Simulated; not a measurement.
**Simulated STM of SO2 on blue phosphorene, other site**

Aim: Tersoff-Hamann images and vacuum spectra of SO2 on blue phosphorene, other site.

Method: plane-wave DFT, PBE-D3(BJ), built-in PAW, in the first sound run; inputs show where later runs differ.

Report form: the programs' logs are mostly left out.

**1. Set-up**

The cell holds 21 atoms: 18 P, 1 S and 2 O. Its edges and angles: a = 9.840 Å, b = 9.840 Å, c = 22.081 Å, α = 90.0°, β = 90.0°, γ = 120.0°. Vacuum lies along c.

**2. Relaxation**

The structure is relaxed first, because levels and dipoles at a surface follow the positions of the outer atoms.

File input.yaml:

```yaml
crystal:
  lattice:
    - [9.84, 0.0, 0.0]
    - [-4.92, 8.5216899732, 0.0]
    - [0.0, 0.0, 22.0805359991]
  atoms:
    - { symbol: P, position: [0.22222222, 0.11111111, 0.3849544232] }
    - { symbol: P, position: [0.22222222, 0.44444444, 0.3849544232] }
    - { symbol: P, position: [0.22222222, 0.77777778, 0.3849544232] }
    - { symbol: P, position: [0.55555556, 0.11111111, 0.3849544232] }
    - { symbol: P, position: [0.55555556, 0.44444444, 0.3849544232] }
    - { symbol: P, position: [0.55555556, 0.77777778, 0.3849544232] }
    - { symbol: P, position: [0.88888889, 0.11111111, 0.3849544232] }
    - { symbol: P, position: [0.88888889, 0.44444444, 0.3849544232] }
    - { symbol: P, position: [0.88888889, 0.77777778, 0.3849544232] }
    - { symbol: P, position: [0.11111111, 0.22222222, 0.4411124802] }
    - { symbol: P, position: [0.11111111, 0.55555556, 0.4411124802] }
    - { symbol: P, position: [0.11111111, 0.88888889, 0.4411124802] }
    - { symbol: P, position: [0.44444444, 0.22222222, 0.4411124802] }
    - { symbol: P, position: [0.44444444, 0.55555556, 0.4411124802] }
    - { symbol: P, position: [0.44444444, 0.88888889, 0.4411124802] }
    - { symbol: P, position: [0.77777778, 0.22222222, 0.4411124802] }
    - { symbol: P, position: [0.77777778, 0.55555556, 0.4411124802] }
    - { symbol: P, position: [0.77777778, 0.88888889, 0.4411124802] }
    - { symbol: S, position: [0.2222222222, 0.1111111111, 0.5815076228] }
    - { symbol: O, position: [0.2949903868, 0.0339751761, 0.6150455768] }
    - { symbol: O, position: [0.1494540577, 0.1882470461, 0.6150455768] }
kpoints:
  mp_grid: { grid: [4, 4, 1] }
hamiltonian:
  xc: pbe
  dispersion: d3bj
scf:
  occupations: { method: fermi_dirac, width: 0.05 }
  convergence: { dr2_threshold: 1.0e-08 }
efield:
  axis: 3
  dipole_correction: true
  ramp_position: 0.97
  ramp_width: 0.06
relax:
  f_tol: 0.015
  max_steps: 90
  constraints: [{ sites: [0] }]
output:
  write_potential: true
  write_density: true
  volumetric_format: npy
```

On the command line:

```bash
$ dft run input.yaml --threads 4 --pin off --max-ram 6144MiB --backend cpu --events-out ev --progress --plain --runs-dir out
```

The job ended after 15 min (4 threads of Intel Xeon Platinum 8375C at 2.90GHz (Ice Lake), shared host; peak memory 3.4 GiB; 60 min of CPU time).

The steps of the relaxation (22 of 40):

```csv
step,energy less that of the first step (eV),largest force component (eV/Å)
1,0.0000,1.0672
3,-0.0167,0.8535
5,-0.0332,0.0463
7,-0.0353,0.1051
8,-0.0317,0.5605
10,-0.0379,0.2387
12,-0.0411,0.5383
14,-0.0563,0.2403
16,-0.0716,0.4285
18,-0.0857,0.3219
20,-0.0938,0.2974
21,-0.1037,0.1725
23,-0.1096,0.2379
25,-0.1034,0.3867
27,-0.1153,0.0572
29,-0.1191,0.1997
31,-0.1189,0.2991
33,-0.1251,0.1882
34,-0.1252,0.1755
36,-0.1259,0.1114
38,-0.1261,0.0745
40,-0.1262,0.0040
```

Relaxation steps 3, 8, 25, 31 were tried and not accepted.

The atoms that moved most (Å):

```csv
atom,dx,dy,dz,length
O21,-0.108,-3.584,-0.672,3.648
O20,0.201,-2.180,-0.687,2.295
S19,0.020,-2.141,-0.049,2.142
P14,0.000,-0.026,0.056,0.062
P6,0.000,-0.028,0.051,0.059
P12,0.001,-0.019,-0.052,0.056
P3,0.027,-0.041,0.022,0.054
P11,-0.009,-0.031,0.042,0.053
```

Numbers from this step:

```yaml
dipole_along_the_normal: -0.1782 e·Å
step_between_the_vacuum_levels: 0.3846 eV
```

The relaxation took 40 steps and lowered the energy by 0.13 eV; the largest force on the free atoms ends at 0.0040 eV/Å.

The gap is 1.78 eV.

**3. Band densities for the images**

This step: plane-wave DFT, PBE-D3(BJ), built-in PAW; Tersoff-Hamann images.

In the Tersoff-Hamann model the current follows the density of the states between the Fermi level and the bias, at the tip's place. That density is a faint tail, so the mesh is dense, empty bands are added and converged tightly, and narrow windows give the spectrum.

File input.yaml:

```yaml
crystal:
  lattice:
    - [9.84, 0.0, 0.0]
    - [-4.92, 8.5216899732, 0.0]
    - [0.0, 0.0, 22.0805359991]
  atoms:
    - { symbol: P, position: [0.22222222, 0.11111111, 0.3849544232] }
    - { symbol: P, position: [0.2212915997, 0.4421236943, 0.3870543649] }
    - { symbol: P, position: [0.2225939586, 0.7729764581, 0.3859410499] }
    - { symbol: P, position: [0.5538880368, 0.1076390847, 0.3859530573] }
    - { symbol: P, position: [0.5541281066, 0.4420739313, 0.3870004061] }
    - { symbol: P, position: [0.5539456264, 0.7744903785, 0.3872819881] }
    - { symbol: P, position: [0.8871393816, 0.1076500671, 0.3859786055] }
    - { symbol: P, position: [0.8876279164, 0.4418414506, 0.3858684984] }
    - { symbol: P, position: [0.883926829, 0.7730066535, 0.3858796043] }
    - { symbol: P, position: [0.1092001974, 0.2184079587, 0.4422706042] }
    - { symbol: P, position: [0.1084090398, 0.5519193345, 0.4430115293] }
    - { symbol: P, position: [0.110038552, 0.8866408935, 0.438738232] }
    - { symbol: P, position: [0.4425888771, 0.2184053383, 0.4422463114] }
    - { symbol: P, position: [0.4429458682, 0.5524644857, 0.4436681826] }
    - { symbol: P, position: [0.4433982957, 0.8868411431, 0.4430834788] }
    - { symbol: P, position: [0.7763976866, 0.2194644692, 0.4419804144] }
    - { symbol: P, position: [0.7768217596, 0.5519222612, 0.4429471169] }
    - { symbol: P, position: [0.7769182519, 0.8867381208, 0.4430317954] }
    - { symbol: S, position: [0.0986028889, -0.1401435048, 0.579304517] }
    - { symbol: O, position: [0.1874988037, -0.2218929809, 0.5839458295] }
    - { symbol: O, position: [-0.0717679902, -0.2323159532, 0.5845910559] }
kpoints:
  mp_grid: { grid: [6, 6, 1] }
hamiltonian:
  xc: pbe
  dispersion: d3bj
scf:
  occupations: { method: fermi_dirac, width: 0.05 }
  convergence: { dr2_threshold: 1.0e-09 }
  n_extra_bands: 31
efield:
  axis: 3
  dipole_correction: true
  ramp_position: 0.97
  ramp_width: 0.06
output:
  band_densities:
    - { e_range: [-1.0, 0] }
    - { e_range: [-1.5, 0] }
    - { e_range: [-2.5, 0] }
    - { e_range: [0, 1.0] }
    - { e_range: [0, 1.5] }
    - { e_range: [0, 2.5] }
    - { e_range: [-3.0, -2.8] }
    - { e_range: [-2.8, -2.6] }
    - { e_range: [-2.6, -2.4] }
    - { e_range: [-2.4, -2.2] }
    - { e_range: [-2.2, -2.0] }
    - { e_range: [-2.0, -1.8] }
    - { e_range: [-1.8, -1.6] }
    - { e_range: [-1.6, -1.4] }
    - { e_range: [-1.4, -1.2] }
    - { e_range: [-1.2, -1.0] }
    - { e_range: [-1.0, -0.8] }
    - { e_range: [-0.8, -0.6] }
    - { e_range: [-0.6, -0.4] }
    - { e_range: [-0.4, -0.2] }
    - { e_range: [-0.2, 0.0] }
    - { e_range: [0.0, 0.2] }
    - { e_range: [0.2, 0.4] }
    - { e_range: [0.4, 0.6] }
    - { e_range: [0.6, 0.8] }
    - { e_range: [0.8, 1.0] }
    - { e_range: [1.0, 1.2] }
    - { e_range: [1.2, 1.4] }
    - { e_range: [1.4, 1.6] }
    - { e_range: [1.6, 1.8] }
    - { e_range: [1.8, 2.0] }
    - { e_range: [2.0, 2.2] }
    - { e_range: [2.2, 2.4] }
    - { e_range: [2.4, 2.6] }
    - { e_range: [2.6, 2.8] }
    - { e_range: [2.8, 3.0] }
  band_residual_tolerance: 0.0001
  dos: { projected: true, e_range: [-5, 4] }
  write_potential: true
  write_density: true
  volumetric_format: npy
```

Wall time 1.9 min (4 threads); peak memory 5.5 GiB.

This step gave:

- decay constant at -1 V: 1.563 Å⁻¹
- decay constant at -1.5 V: 1.536 Å⁻¹
- decay constant at -2.5 V: 1.520 Å⁻¹
- decay constant at +1 V: 1.318 Å⁻¹
- decay constant at +1.5 V: 1.272 Å⁻¹
- decay constant at +2.5 V: 1.249 Å⁻¹

Tip height over the top atom over a1 and a2. Constant current at the density 9.742e-08 e/Å^3, sample bias +1.5 V.

Ten even steps from '0' (2.52 Å) to '9' (5.87 Å):
```
999999998764000000004678
999999987631111000104678
999999876222221112223678
899988763333322223332678
888887534444322334443578
787763444444323344444367
666434555443333445554446
433445555443233455555433
344555554432234455555443
445555544332234455555544
455555443322334455555544
455544433222334455555444
444444333333334444444444
444444444444444444444444
333445555555544333333333
334556666666554332222222
345667777776654322111122
456777888777654321000123
567888888877654310001234
678889998887654210001345
788999999887653200012456
889999999887642000013567
899999999876530000014577
899999998876400000014678
```
Columns: a1 from 0 to 0.958; rows upwards: a2 from 0 to 0.958.

Tip height over the top atom over a1 and a2. Constant current at the density 5.085e-10 e/Å^3, sample bias -1.5 V.

Ten even steps from '0' (4.25 Å) to '9' (5.64 Å):
```
789999875433332222223346
788988764433333223333346
678876544443333333334445
666665544443333333444455
555555555443333334445555
444455554433333334455554
444455544333223334455544
334444443332223334445443
333444333322223334444433
223333332222223333333322
122222222233222223322110
011222223333322222211000
011222233333322222110000
112222333333322221110000
122233344443332221111111
222334455544332222111112
223445566554432222222222
234566777665432222222222
345677887765432222222222
456788888765432222222223
567899998765322222222233
678999998754322222222234
689999998653222222222235
789999987533222222222345
```
Columns: a1 from 0 to 0.958; rows upwards: a2 from 0 to 0.958.

Tip height over the top atom over a1 and a2. Constant current at the density 8.434e-08 e/Å^3, sample bias -1 V.

Ten even steps from '0' (1.68 Å) to '9' (3.82 Å):
```
689999862343210000123322
688987645554210001234543
477774566654210002355665
545456676643100013456666
654567776532000023567776
666677765421000124567777
666666653110000123566776
555655421000000113456665
034432110000000011234443
112221111111100011222210
112211111111111111222111
111111111111111111111100
000001111111110011100000
000001111111110000000000
000111122221110000000000
001112333322111000000000
011234455443211000000000
112455666553210000000000
124567777654210000000000
246788888764200000000001
467899998753100000000001
578999998751000000000002
689999987520110000000003
689999986222210000011113
```
Columns: a1 from 0 to 0.958; rows upwards: a2 from 0 to 0.958.

Tip height over the top atom over a1 and a2. Constant current at the density 9.692e-09 e/Å^3, sample bias -2.5 V.

Values in Å, 12 rows by 16 columns, each cell a mean:
```
5.36 5.46 5.51 5.48 5.35 5.18 4.88 4.56 4.11 3.82 3.68 3.76 4.08 4.45 4.87 5.13
5.50 5.56 5.55 5.48 5.32 5.13 4.81 4.49 4.05 3.81 3.83 4.10 4.54 4.86 5.17 5.36
5.55 5.56 5.51 5.42 5.23 5.02 4.68 4.34 3.95 3.86 4.13 4.48 4.87 5.12 5.35 5.47
5.50 5.48 5.39 5.27 5.05 4.82 4.45 4.12 3.89 4.02 4.42 4.73 5.04 5.23 5.39 5.47
5.35 5.30 5.18 5.03 4.77 4.51 4.13 3.90 3.93 4.19 4.57 4.83 5.07 5.21 5.32 5.36
5.10 5.02 4.86 4.68 4.38 4.12 3.86 3.81 3.98 4.25 4.57 4.78 4.97 5.07 5.13 5.14
4.72 4.61 4.42 4.23 4.01 3.89 3.84 3.86 3.99 4.18 4.43 4.59 4.73 4.80 4.82 4.80
4.24 4.14 4.06 4.05 4.10 4.13 4.11 4.06 4.01 4.05 4.18 4.28 4.37 4.40 4.39 4.34
3.95 4.07 4.29 4.44 4.55 4.57 4.48 4.34 4.11 3.95 3.90 3.92 3.95 3.95 3.93 3.91
4.24 4.52 4.77 4.89 4.94 4.90 4.75 4.54 4.19 3.90 3.73 3.70 3.70 3.70 3.75 3.90
4.73 4.96 5.14 5.21 5.19 5.10 4.88 4.62 4.18 3.85 3.67 3.64 3.64 3.70 3.97 4.32
5.10 5.27 5.38 5.39 5.32 5.18 4.91 4.60 4.14 3.83 3.66 3.64 3.73 3.97 4.44 4.79
```
Columns: a1 from 0 to 0.958; rows upwards: a2 from 0 to 0.958.

Density over a1 and a2. Constant height 5 Å over the top atom, sample bias -1.5 V.

Ten even steps from '_' (0.07 × 1e-9 e/Å³) to '@' (4.03 × 1e-9 e/Å³):
```
::==##%%%%**==::..____________________________..
::==++**++==::..______________________________..
::--====--::..________________________________..
..::::::....__________________________________..
................______________________________..
__________......________________________....____
__________..__________________________......____
________________________________________________
________________________________________________
________________________________________________
________________________________________________
________________________________________________
________________________________________________
________________________________________________
________________________________________________
________________________________________________
__________............__________________________
______......::::::......________________________
____....::--------::....________________________
__..::--==++++++==::....________________________
....--==**####**==--..__________________________
..::==**%%@@%%**==::..__________________________
::--**%%@@@@%%**--..__________________________..
::==##@@@@@@**==::..__________________________..
```
Columns: a1 from 0 to 0.958; rows upwards: a2 from 0 to 0.958.

The local density of states 4 A over the top atom by energy, zero at the Fermi level of the run, which the smearing sets inside the gap; values in e/(Å³ eV):

```csv
energy (eV),mean over the cell,over O (atom 20),over S (atom 19)
-2.90,5.3e-8,1.6e-7,1.5e-10
-2.70,5.1e-9,6.7e-9,3.1e-9
-2.50,7.1e-7,1.3e-6,9.4e-7
-2.30,1.8e-7,4.3e-7,3.6e-7
-2.10,5.0e-8,1.5e-7,1.4e-7
-1.90,9.9e-9,4.4e-8,4.6e-8
-1.70,7.4e-9,3.9e-8,4.4e-8
-1.50,4.0e-9,2.1e-8,2.5e-8
-1.30,8.1e-9,3.9e-8,4.7e-8
-1.10,2.4e-8,1.1e-7,1.3e-7
-0.90,1.7e-8,1.0e-7,1.7e-7
-0.70,0,0,0
-0.50,0,0,0
-0.30,0,0,0
-0.10,0,0,0
0.10,0,0,0
0.30,0,0,0
0.50,0,0,0
0.70,0,0,0
0.90,1.4e-7,9.1e-7,9.3e-7
1.10,1.2e-6,7.4e-6,7.4e-6
1.30,3.9e-6,2.4e-5,2.4e-5
1.50,7.5e-7,4.6e-6,4.5e-6
1.70,1.2e-7,6.7e-7,6.1e-7
1.90,3.5e-7,1.4e-6,1.2e-6
2.10,2.8e-7,1.3e-6,1.1e-6
2.30,2.7e-7,7.6e-7,5.8e-7
2.50,6.6e-7,2.1e-6,1.4e-6
2.70,4.5e-7,1.5e-6,1.2e-6
2.90,4.2e-7,1.1e-6,6.4e-7
```

States from -2.5 to 0 eV. Table of planar mean of the window's density by height over the top atom:

```csv
height over the top atom (Å),planar mean of the window's density (e/Å³)
1.50,3.6e-4
1.75,1.7e-4
2.00,8.4e-5
2.25,4.0e-5
2.50,1.9e-5
2.75,9.0e-6
3.00,4.2e-6
3.25,2.0e-6
3.50,9.2e-7
3.75,4.3e-7
4.00,2.0e-7
4.25,9.4e-8
4.50,4.4e-8
4.75,2.1e-8
5.00,9.7e-9
5.25,4.6e-9
5.50,2.1e-9
5.75,1.0e-9
6.00,4.8e-10
6.25,2.3e-10
6.50,1.1e-10
6.75,5.1e-11
7.00,2.5e-11
7.25,1.3e-11
```

Projected DOS per atom over height of the atomic layer and energy from the Fermi level. Layers: P9 P9 SO2 from below.

Values in states/eV, 22 rows by 3 columns, each cell a mean:
```
0.49 0.49 0.02
0.68 0.68 0.02
0.55 0.55 0.02
0.62 0.62 0.03
0.67 0.67 0.05
0.53 0.53 0.15
0.47 0.47 1.04
0.16 0.16 0.20
0.00 0.00 0.00
0.00 0.00 0.00
0.00 0.00 0.00
0.02 0.02 0.01
1.14 1.14 0.17
0.60 0.60 0.04
0.57 0.58 0.14
0.61 0.59 1.25
0.25 0.25 1.25
0.58 0.58 0.61
0.74 0.73 1.21
0.54 0.54 0.11
0.47 0.46 0.03
0.99 0.98 0.06
```
Columns: height of the atomic layer (Å) from 8.53 to 12.9 (not evenly spaced); rows upwards: energy from the Fermi level (eV) from -4.97 to 3.92.

Band density in the ca plane at fractional y = 0.768, with atoms of P and O within 0.2 Å of it.

Ten steps, logarithmic in the rise over the least value, from '0' (0.000 Å⁻³) to '9' (0.074 Å⁻³), each cell a mean:
```
00012346652554134320244642000000000000000000
00012467883675212210378852000000000000000000
00012468994676301100256331000000000000000000
00012468995565301100011000000000000000000000
00001356775354212210000000000000000000000000
00001234542233233211000000000000000000000000
00000112211221234321000000000000000000000000
00000011111221233211000000000000000000000000
00000012332221122210000000000000000000000000
00000124552232101100000000000000000000000000
00000124652333100000000000000000000000000000
00000124552332101100000000000000000000000000
00000012332221122210000000000000000000000000
00000011111221233311000000000000000000000000
00000112210221234321000000000000000000000000
00001234542233233211000000000000000000000000
00001356774354212210000000000000000000000000
00012468995565301100122000000000000000000000
00012468994676301100367421000000000000000000
00012468983675212210489642000000000000000000
00012356763564134320255431000000000000000000
00001234422452355431010110000000000000000000
00001233212442466531010000000000000000000000
00001234422442355431010220000000000000000000
```
Columns run along c (16.0 Å, from fractional 0.22 to 0.94 of the cell), rows up along a (9.8 Å). Atoms in or near the plane, at fractional coordinates: P at (0.39, 0.22), P at (0.39, 0.55), P at (0.39, 0.88), O at (0.58, 0.19), O at (0.58, 0.93).

Band density in the ca plane at fractional y = 0.768, with atoms of P and O within 0.2 Å of it.

Ten steps, logarithmic in the rise over the least value, from '0' (0.00 Å⁻³) to '9' (0.21 Å⁻³), each cell a mean:
```
00001346665554333210144641000000000000000000
00012357885565322100368752000000000000000000
00012468994676311110255321000000000000000000
00012468985665322210011000000000000000000000
00001356775554334321000000000000000000000000
00001234543444455432000000000000000000000000
00001123322443466532100000000000000000000000
00001234443444455432100000000000000000000000
00001346775555334321100000000000000000000000
00012357996576322221000000000000000000000000
00012468995676411211000000000000000000000000
00012368996676422221000000000000000000000000
00001346775565334321000000000000000000000000
00001234443444455432100000000000000000000000
00001123322443466532100000000000000000000000
00001234443444455431000000000000000000000000
00001346775554334321000000000000000000000000
00012367985565322210122100000000000000000000
00012468994676311100367421000000000000000000
00012357985665322100378641000000000000000000
00001346765554333210244431000000000000000000
00001234443443455420011110000000000000000000
00001122222443455421000000000000000000000000
00001233433443455420011210000000000000000000
```
Columns run along c (16.0 Å, from fractional 0.22 to 0.94 of the cell), rows up along a (9.8 Å). Atoms in or near the plane, at fractional coordinates: P at (0.39, 0.22), P at (0.39, 0.55), P at (0.39, 0.88), O at (0.58, 0.19), O at (0.58, 0.93).

Band density in the ca plane at fractional y = 0.768, with atoms of P and O within 0.2 Å of it.

Ten steps, logarithmic in the rise over the least value, from '0' (0.00 × 1e-1 Å⁻³) to '9' (6.75 × 1e-1 Å⁻³), each cell a mean:
```
00000134565554332210157631000000000000000000
00001246775555321100269852000000000000000000
00001247873565321000146531000000000000000000
00001246875555321100011110000000000000000000
00000235665554433210000000000000000000000000
00000123444444444321000000000000000000000000
00000012223344454321000000000000000000000000
00000123344444444321000000000000000000000000
00000134665554433210000000000000000000000000
00001246775555322110000000000000000000000000
00001246884465321100000000000000000000000000
00001246775565321110000000000000000000000000
00000135665554433210000000000000000000000000
00000123344444444321000000000000000000000000
00000012223344454321000000000000000000000000
00000123344444444321000000000000000000000000
00000235665554433210000000000000000000000000
00001246775555322100023320000000000000000000
00001247873565321000258742000000000000000000
00001246775555321100269852000000000000000000
00000135665554432210135532000000000000000000
00000123344444444211111221100000000000000000
00000012223334454321111121100000000000000000
00000122333444444311012221000000000000000000
```
Columns run along c (16.0 Å, from fractional 0.22 to 0.94 of the cell), rows up along a (9.8 Å). Atoms in or near the plane, at fractional coordinates: P at (0.39, 0.22), P at (0.39, 0.55), P at (0.39, 0.88), O at (0.58, 0.19), O at (0.58, 0.93).

Over the biases and setpoints the corrugation runs from 1.4 to 3.4 Å.

[end of part 1 of 2]

[Logs are printed without paths, hosts, clocks, repeated set-up lines and the standing remarks that a program may print on its own settings, such as how far it seeks lower states.]

[Hosts, paths, dates, database ids (printed as entryN), source tags and the programs' standing remarks are cut or masked in the printed files.]
